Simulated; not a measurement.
In doubt: masses and optical values from hybrid runs of this build are listed as unsure (in some of the runs), which bears on the screening that GW takes from such a start.

The crystal is GaSe (GaSe-type monolayer).

The cell holds 4 atoms: 2 Ga and 2 Se. Its edges and angles: a = 3.817 Å, b = 3.817 Å, c = 32.800 Å, α = 90.0°, β = 90.0°, γ = 120.0°. Vacuum lies along c.

```xyz
4
Lattice="3.8170 0.0000 0.0000 -1.9085 3.3056 0.0000 0.0000 0.0000 32.8000" Properties=species:S:1:pos:R:3
Ga    0.0000    2.2037   17.6343
Ga    0.0000    2.2037   15.1657
Se    1.9085    1.1019   18.8052
Se    1.9085    1.1019   13.9948
```

The structure was relaxed with PBE. The runs that relaxed it are not among those shown. PAW set soft_1, made with PBE.

Gaps computed with an electronic-structure code without a self-energy: HSE06 2.68 eV, r2SCAN 2.27 eV and PBE0 3.34 eV.

**Question.** Estimate the G0W0@HSE06 gap with 6×6×1 mesh, 503 empty bands, screening to 66 eV, default PAW files.

About 3.74 eV: on its mesh the run moves the gap from 2.70 eV by +1.06 eV, and the mesh misses the edges by 0.02 eV. Among the scalar-relativistic levels given, PBE0 is nearest (−0.40 eV). Bands and cutoff are finite, so the gap is not at the basis limit. The miss can reach some tenths of an eV and take either sign; the mesh is an error of its own. The mesh in the plane is coarse for a sheet; gap and any exciton binding can still move on denser ones. The many-body steps are scalar-relativistic: spin-orbit coupling is not in them.

Measured cost of this study's runs, whether or not they are used above (GaSe, 4 atoms), all on 1 × NVIDIA H100 80GB HBM3 (shared by up to 6 runs) with 3 threads of AMD EPYC 7R13 (Zen 3), shared host:

| run | level | k-mesh | cutoff | empty bands | screening cutoff | frequencies | runs | wall time |
| --- | --- | --- | --- | --- | --- | --- | --- | --- |
| cell relaxation | PBE | 6×6×1 | 420 eV | – | – | – | 1 | 24 s |
| SCF and bands | PBE | 6×6×1 | 420 eV | – | – | – | 1 | 20 s |
| G0W0 | PBE | 3×3×1 to 9×9×1 | 420 eV | 178 to 1991 | 33 eV to 165 eV | contour deformation; plasmon pole | 8 | 22 s to 3 min each |
| SCF and bands | HSE06 | 6×6×1 | 420 eV | – | – | – | 1 | 38 s |
| SCF and bands | PBE, spin-orbit | 9×9×1 | 420 eV | – | – | – | 1 | 16 s |
| SCF and bands | r2SCAN | 9×9×1 | 500 eV | – | – | – | 1 | 22 s |
| G0W0 | HSE06 | 6×6×1 | 420 eV | 503 | 66 eV | contour deformation | 1 | 2 min |
| G0W0 (altered settings) | PBE | 6×6×1 | 420 eV | 442 | 66 eV | contour deformation | 1 | 36 s |
| SCF and optical response | PBE | 18×18×1 | 420 eV | – | – | – | 1 | 87 s |
| SCF and bands | PBE0 | 6×6×1 | 420 eV | – | – | – | 1 | 47 s |

[Paths, hosts, dates, memory and timing lines, banners, echoed tables and standing remarks are left out of the program output.]

[Logs are printed without paths, hosts, clocks, repeated set-up lines and the standing remarks that a program may print on its own settings, such as how far it seeks lower states.]

[Runs of the session that timed out or met a known fault of the program may be left out.]

[Cells called generated may have been cut or substituted from an entry of the Crystallography Open Database or the Materials Project.]

[Hosts, paths, dates, database ids (printed as entryN), source tags and the programs' standing remarks are cut or masked in the printed files.]
